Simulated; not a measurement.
# Phonon-limited resistivity of GaMoPt in the AlB2 type, part 3 of 4

Wanted: the electron–phonon coupling λ, α²F(ω) and the phonon-limited resistivity of GaMoPt in the AlB2 type, on meshes from cheap to dear.

DFT PBE, scalar-relativistic, plane waves, PAW; PAW set soft_1.

So far. Step 4 (Relaxing tightly for phonons): The largest force is now zero by symmetry and the largest stress component 0.0040 GPa, small enough for phonons. Step 5 (Lattice stability: q 2×2×2, k 4×4×6): Among the solved wavevectors the lowest mode, translations apart, is 51.5 cm⁻¹, so these are real on this k mesh. The relaxed cell has a = 4.385, c = 2.761 Å (conventional setting).

The structure was built from a prototype and need not be the compound's stable phase.

**6. Electron–phonon run: q 2×2×2, k 4×4×6, scattering 8×8×12**

A first run on coarse meshes.

Contents of input.yaml:

```yaml
crystal:
  lattice:
    - [4.3847911983, -3.3224e-06, 0.0]
    - [-2.1923927219, 3.7973422292, 0.0]
    - [0.0, 0.0, 2.7608164902]
  atoms:
    - { symbol: Mo, position: [0.0, 0.0, 0.0] }
    - { symbol: Ga, position: [0.3333333333, 0.6666666667, 0.5] }
    - { symbol: Pt, position: [0.6666666667, 0.3333333333, 0.5] }
kpoints:
  mp_grid: { grid: [4, 4, 6] }
hamiltonian:
  xc: pbe
  pseudopotentials: { kind: paw, paw: { folder: soft_1 } }
scf:
  occupations: { method: methfessel_paxton, width: 0.2 }
output:
  eigenvalues: true
phonons:
  method: dfpt
  qmesh: [2, 2, 2]
  temperatures: { t_max: 1000, t_step: 50 }
  qpath:
    path:
      - [[0.0, 0.0, 0.0], [0.5, 0.0, 0.0], [0.33333333, 0.33333333, 0.0], [0.0, 0.0, 0.0], [0.0, 0.0, 0.5], [0.5, 0.0, 0.5], [0.33333333, 0.33333333, 0.5], [0.0, 0.0, 0.5]]
      - [[0.5, 0.0, 0.5], [0.5, 0.0, 0.0]]
      - [[0.33333333, 0.33333333, 0.5], [0.33333333, 0.33333333, 0.0]]
    npoints: 10
  electrical_resistivity:
    mesh: [8, 8, 12]
    temperatures: [20.0, 50.0, 77.0, 100.0, 150.0, 200.0, 300.0, 400.0, 600.0, 800.0]
  superconductivity: { mesh: [8, 8, 12], eliashberg_equations: false }
  electron_occupations: "off"
```

Launch:

```console
> dft run input.yaml --threads 4 --pin off --max-ram 12288MiB --backend cpu --events-out ev --progress --plain --runs-dir out
```

Numbers of over 12 decimals in the logs are rounded to 6 here.

Output:

```text
[...]
Crystal: 3 atoms, lattice volume = 45.969 Å³
Basis set: ecut = 420 eV, 915 PW (Γ), exchange–correlation on 60×60×40 points (8 copies of the dense FFT grid, shifted against one another)
Bands: 27, of which v1, the nominal top of the filled ones, is band 23 counted from 1 (22 counted from 0)
Symmetry: 12 space group operations
k-points: 16 of 96 (time reversal used)
[...]
SCF iter   1: F=—  HF=-21267.254507 eV  |F-HF|=—  |Δ(HF+E_count)|=         —  Δρ=1.35e-1  dr2=1.20e1  ethr=3.10e-3  ⟨swp⟩=4.1  Hψ=1479  notcnv=0
[...]
SCF iter  11: F=-21264.403828 eV  HF=-21264.403828 eV  |F-HF|=3.64e-12  |Δ(HF+E_count)|=  2.91e-11  S|Δr|=    0.00e0  Δρ=7.18e-8  dr2=1.43e-12  ethr=1.00e-12  ⟨swp⟩=5.5  Hψ=1895  notcnv=0
SCF 1 converged in 11 iterations: F = -21264.403828 eV  dr2 = 1.43e-12
[...]
SCF iter   1: F=—  HF=-21267.254507 eV  |F-HF|=—  |Δ(HF+E_count)|=         —  Δρ=1.35e-1  dr2=1.20e1  ethr=3.10e-3  ⟨swp⟩=4.1  Hψ=1479  notcnv=0
[...]
SCF iter  11: F=-21264.403828 eV  HF=-21264.403828 eV  |F-HF|=0.00e0  |Δ(HF+E_count)|=  2.91e-11  S|Δr|=    0.00e0  Δρ=7.12e-8  dr2=1.40e-12  ethr=1.00e-12  ⟨swp⟩=3.0  Hψ=967  notcnv=0
SCF 2 converged in 11 iterations: F = -21264.403828 eV  dr2 = 1.40e-12
[...]
SCF converged after 11 iterations
[...]
Free energy (F): -21264.403828 eV
[...]
Internal energy: -21264.414699 eV  (E = F + TS)
E sigma→0 (E₀):  -21264.406546 eV
Entropy (-TS):   0.010872 eV (3.624 meV/atom)
Fermi energy:    19.387312 eV
[...]
--- Band table (eV; the first three rows and the last of 16) ---
  k-point 0: bands = [... 19 lower, 16.7119, 16.7258, 16.7258, 20.7641, 20.7641, 20.8346, 24.0860, 24.0860]
  k-point 1: bands = [... 19 lower, 17.2369, 17.7677, 17.7677, 20.0156, 20.0156, 21.1089, 24.4585, 25.2993]
  k-point 2: bands = [... 19 lower, 18.5755, 18.5755, 19.1112, 19.6252, 19.6252, 21.8418, 22.3709, 24.5921]
  k-point 15: bands = [... 19 lower, 17.0397, 17.8218, 17.9602, 19.5026, 20.0090, 21.8735, 22.4712, 23.0323]
[...]
ASR residual: 5.193e-5 → 0.000e0 eV/Å²; symmetrization residual: 1.208e-6 eV/Å²
  ASR residual per site (eV/Å²): 2.84e-5 7.26e-6 5.19e-5
  Γ frequencies (cm⁻¹): 0.00 0.00 0.00 76.51 138.35 156.91 156.91 235.25 235.25
--- Phonons (arbitrary-q DFPT): 4 irreducible q on the 2×2×2 mesh ---
[...]
interpolated dispersion: 93 rows × 9 modes
[...]
--- Electrical resistivity: potentials and phonons of a 2×2×2 supercell ---
  scattering by harmonic phonons alone, with no dipole-dipole term; scattering by other electrons, impurities, surfaces and spin disorder is left out, and so is spin–orbit coupling
  the resistivity is that of a variational response, whose dependence on the energy is improved iteratively
  at the Fermi level of each mesh (of a tensor a third of its trace):
           mesh   spin    states/(eV spin)  plasma energy (eV)         λ      λ_tr    ħω_log (meV)
         8×8×12                     1.5405              4.5252    0.5489    0.6305          14.052
          4×4×6                     2.3911              4.2156    0.6206    0.8362          13.814
  resistivity on the deck's mesh, µΩ·cm:
     T (K)       trace/3  mesh converged            xx            yy            zz    lowest order   relaxation time
     20.00     9.3899e-2              no     1.0387e-1     1.0387e-1     7.3948e-2       1.5722e-1         9.9451e-2
     50.00      2.2403e0              no      2.3979e0      2.3979e0      1.9250e0        2.7010e0          2.2163e0
     77.00      5.9510e0              no      6.2867e0      6.2867e0      5.2798e0        6.5531e0          5.9008e0
    100.00      9.3837e0              no      9.8778e0      9.8778e0      8.3953e0        1.0057e1          9.3489e0
    150.00      1.6601e1              no      1.7422e1      1.7422e1      1.4958e1        1.7532e1          1.6630e1
    200.00      2.3402e1              no      2.4502e1      2.4502e1      2.1202e1        2.4720e1          2.3490e1
    300.00      3.6194e1              no      3.7672e1      3.7672e1      3.3238e1        3.8579e1          3.6386e1
    400.00      4.8356e1              no      4.9973e1      4.9973e1      4.5120e1        5.2147e1          4.8644e1
    600.00      7.1746e1              no      7.3008e1      7.3008e1      6.9222e1        7.9252e1          7.2227e1
    800.00      9.4412e1              no      9.4745e1      9.4745e1      9.3744e1        1.0645e2          9.5092e1
  mean free path at 20 K (of a tensor a third of its trace): 1552 nm by what each carries, 1030 by the Fermi surface alone
  Hall coefficient in a weak field at 20 K (a third of the trace): 1.596e-10 m³/C (how far it moves between the two finest meshes is not known); by each state's relaxation time: 1.602e-10 m³/C; by a constant relaxation time: 7.539e-11 m³/C
[...]
the resistivity times a path that all electrons share, by the Fermi surface of the deck's mesh alone (a third of the trace): 9.685e-16 Ω·m²
  not converged in the mesh (λ; λ_tr; the resistivity at 20 K by 81.54 %; the resistivity at 50 K by 71.46 %; the resistivity at 77 K by 65.31 %; the resistivity at 100 K by 61.51 %; the resistivity at 150 K by 53.31 %; the resistivity at 200 K by 47.61 %; the resistivity at 300 K by 39.78 %; the resistivity at 400 K by 35.11 %; the resistivity at 600 K by 29.80 %; the resistivity at 800 K by 26.62 %): between neighb [...]
  vibrations of 8 cells: unjudged by the run; compare a larger repeat
  the changes of the potential over all sites missed a rigid shift's by 0.00 % (the site terms' by 0.01 %)
  between the force constants' wavevectors the phonons are obtained by Fourier interpolation alone: phonons.electron_occupations is off
--- Superconductivity: potentials and phonons of a 2×2×2 supercell ---
  pairing by harmonic phonons, in the closed forms alone; spin fluctuations are left out, and so is spin–orbit coupling
           mesh         λ    ħω_log (meV)  μ* declared at (meV)
         8×8×12    0.5489          14.052               16.288
          4×4×6    0.6206          13.814               16.000
  λ by the species' shares of the modes' patterns: Mo 0.2098, Ga 0.1201, Pt 0.2190
  transition temperature on the deck's mesh (K), isotropic and anisotropic, restricted to the Fermi surface (FSR) and over the full bandwidth (FBW), and the last with the density of states resolved in a narrower window:
        μ*   McMillan   Allen–Dynes      iso. FSR      iso. FBW    aniso. FSR    aniso. FBW  narrow window
      0.08      3.542         3.640             -             -             -             -              -
      0.10      2.798         2.869             -             -             -             -              -
      0.12      2.140         2.189             -             -             -             -              -
      0.13      1.845         1.885             -             -             -             -              -
      0.14      1.573         1.606             -             -             -             -              -
      0.16      1.100         1.122             -             -             -             -              -
      0.20      0.439         0.446             -             -             -             -              -
  not judged without the Eliashberg equations: between neighbouring meshes, the two finest first, λ moves by 13.07 %
  vibrations of 8 cells: unjudged by the run; compare a larger repeat
[...]
```

Wall time 72 s (4 threads of Arm Neoverse V2, shared host); peak memory 0.73 GiB; 4.5 min of CPU time.

Numbers from this step:

* resistivity at 300 K: 36.19 μΩ cm, mean of the axes
* coupling constant λ: 0.5489
* density of states at the Fermi level: 1.541 states/eV a spin and cell
* log mean phonon energy ħω_log: 14.05 meV
* transport coupling constant λ_tr: 0.634, 0.634, 0.6236 (xx, yy, zz)
* Drude plasma energy: 4.441, 4.441, 4.688 eV (xx, yy, zz)
* resistivity times mean free path: 10.78, 10.78, 7.488 × 10⁻¹⁶ Ω m² (xx, yy, zz)
* second-moment phonon energy ħω₂: 16.29 meV

Phonon-limited, linearised Boltzmann equation on a 8x8x12 mesh. Resistivity against temperature; values in μΩ cm:

| temperature (K) | along x | along z |
| --- | --- | --- |
| 20 | 0.104 | 0.0740 |
| 50 | 2.40 | 1.93 |
| 77 | 6.29 | 5.28 |
| 100 | 9.88 | 8.39 |
| 150 | 17.4 | 15.0 |
| 200 | 24.5 | 21.2 |
| 300 | 37.7 | 33.2 |
| 400 | 50.0 | 45.1 |
| 600 | 73.0 | 69.2 |
| 800 | 94.8 | 93.7 |

By its own test the run is not converged in the mesh. λ = 0.549 and 36.2 μΩ cm at 300 K. The run's own test puts 40 % between its two finest meshes on the component of the resistivity at 300 K that moves most, so it is not converged. By the run's own test λ moves by 13 % between its two finest scattering meshes.

**7. Electron–phonon run: q 3×3×3, k 6×6×9, scattering 8×8×12**

The next rung changes the q mesh, which sets the reach of the force constants and couplings; the k mesh of the density and its response; the phonon self-energy between the q points, now taken in.

input.yaml: that of step 6 with these lines changed.

```diff
@@ -10,3 +10,3 @@
 kpoints:
-  mp_grid: { grid: [4, 4, 6] }
+  mp_grid: { grid: [6, 6, 9] }
 hamiltonian:
@@ -20,3 +20,3 @@
   method: dfpt
-  qmesh: [2, 2, 2]
+  qmesh: [3, 3, 3]
   temperatures: { t_max: 1000, t_step: 50 }
@@ -31,3 +31,2 @@
     temperatures: [20.0, 50.0, 77.0, 100.0, 150.0, 200.0, 300.0, 400.0, 600.0, 800.0]
-  superconductivity: { mesh: [8, 8, 12], eliashberg_equations: false }
-  electron_occupations: "off"
+  superconductivity: { mesh: [8, 8, 12] }
```

Output:

```text
[...]
Crystal: 3 atoms, lattice volume = 45.969 Å³
Basis set: ecut = 420 eV, 915 PW (Γ), exchange–correlation on 60×60×40 points (8 copies of the dense FFT grid, shifted against one another)
Bands: 27, of which v1, the nominal top of the filled ones, is band 23 counted from 1 (22 counted from 0)
Symmetry: 12 space group operations
k-points: 35 of 324 (time reversal used)
[...]
gaps at the Fermi level over the full bandwidth under μ* = 0.1, 1.475 K: 0.623 to 1.497 meV
[...]
not converged in the mesh (λ, the transition temperature): between neighbouring meshes, the two finest first, λ moves by 7.41 % and the anisotropic transition temperature over the full bandwidth at μ* = 0.13 by 61.67 %; converged means that the two finest part by at most 2.00 % and 5.00 %
  vibrations of 27 cells: unjudged by the run; compare a larger repeat
[...]
[key lines of the parts left out:]
SCF converged after 11 iterations
Free energy (F): -21264.396789 eV
Fermi energy:    19.367148 eV
```

Elapsed: 12 min, on 4 threads; peak memory 5.8 GiB; 46 min of CPU time.

Numbers from this step:

- zero point energy: 0.08206 eV/cell
- highest frequency, solved or plainly interpolated: 243.3 cm⁻¹
- resistivity at 300 K: 43.8 μΩ cm, mean of the axes
- coupling constant λ: 0.6581
- density of states at the Fermi level: 1.834 states/eV a spin and cell
- log mean phonon energy ħω_log: 12.68 meV
- transport coupling constant λ_tr: 0.8887, 0.8887, 0.761 (xx, yy, zz)
- Drude plasma energy: 4.476, 4.476, 4.529 eV (xx, yy, zz)
- resistivity times mean free path: 10.6, 10.6, 7.722 × 10⁻¹⁶ Ω m² (xx, yy, zz)
- second-moment phonon energy ħω₂: 15 meV

The run reports squared frequencies that differ by up to 26 % between the solve mesh and the fine mesh. By its own test the run is not converged in the mesh. λ = 0.658 and 43.8 μΩ cm at 300 K, against 0.549 and 36.2 in the run with q 2×2×2, k 4×4×6, scattering 8×8×12 (+19.9 % and +21.0 %). N(E_F) moves by +19.0 % and the coupling-weighted phonon energy by -7.9 %; λ goes as N/ω², which would give +40.3 % if the matrix elements stayed. The run's own test puts 29 % between its two finest meshes on the component of the resistivity at 300 K that moves most, more than that change; on the next coarser mesh the mean ρ changes by +11.8 % between the two runs, against +21.0 % on the finest.

**8. Coupling and resistivity: scattering mesh 18×18×20**

The next rung changes the scattering mesh, which samples the Fermi surface.

input.yaml: that of step 7 with these lines changed.

```diff
@@ -29,4 +29,4 @@
   electrical_resistivity:
-    mesh: [8, 8, 12]
+    mesh: [18, 18, 20]
     temperatures: [20.0, 50.0, 77.0, 100.0, 150.0, 200.0, 300.0, 400.0, 600.0, 800.0]
-  superconductivity: { mesh: [8, 8, 12] }
+  superconductivity: { mesh: [18, 18, 20] }
```

Output:

```text
[...]
Crystal: 3 atoms, lattice volume = 45.969 Å³
Basis set: ecut = 420 eV, 915 PW (Γ), exchange–correlation on 60×60×40 points (8 copies of the dense FFT grid, shifted against one another)
Bands: 27, of which v1, the nominal top of the filled ones, is band 23 counted from 1 (22 counted from 0)
Symmetry: 12 space group operations
k-points: 35 of 324 (time reversal used)
[...]
0.13      2.583         2.653         2.318         2.512         2.839         2.850          2.862
      0.14      2.276         2.335         2.013         2.183         2.519         2.525          2.535
      0.16      1.720         1.761         1.480         1.607         1.947         1.951          1.956
      0.20      0.856         0.874         0.705         0.773         1.073         1.081          1.078
[...]
vibrations of 27 cells: unjudged by the run; compare a larger repeat
[...]
[key lines of the parts left out:]
SCF converged after 11 iterations
Free energy (F): -21264.396789 eV
Fermi energy:    19.367148 eV
```

Elapsed: 14 min, on 4 threads; peak memory 5.8 GiB.

This step gave:

* resistivity at 300 K: 38.62 μΩ cm, mean of the axes
* coupling constant λ: 0.6141
* density of states at the Fermi level: 1.565 states/eV a spin and cell
* log mean phonon energy ħω_log: 12.71 meV
* transport coupling constant λ_tr: 0.7633, 0.7633, 0.67 (xx, yy, zz)
* Drude plasma energy: 4.532, 4.532, 4.881 eV (xx, yy, zz)
* resistivity times mean free path: 10.07, 10.07, 7.61 × 10⁻¹⁶ Ω m² (xx, yy, zz)
* second-moment phonon energy ħω₂: 15.08 meV

[end of part 3 of 4]

[Logs are printed without paths, hosts, clocks, repeated set-up lines and the standing remarks that a program may print on its own settings, such as how far it seeks lower states.]

[Hosts, paths, dates, database ids (printed as entryN), source tags and the programs' standing remarks are cut or masked in the printed files.]
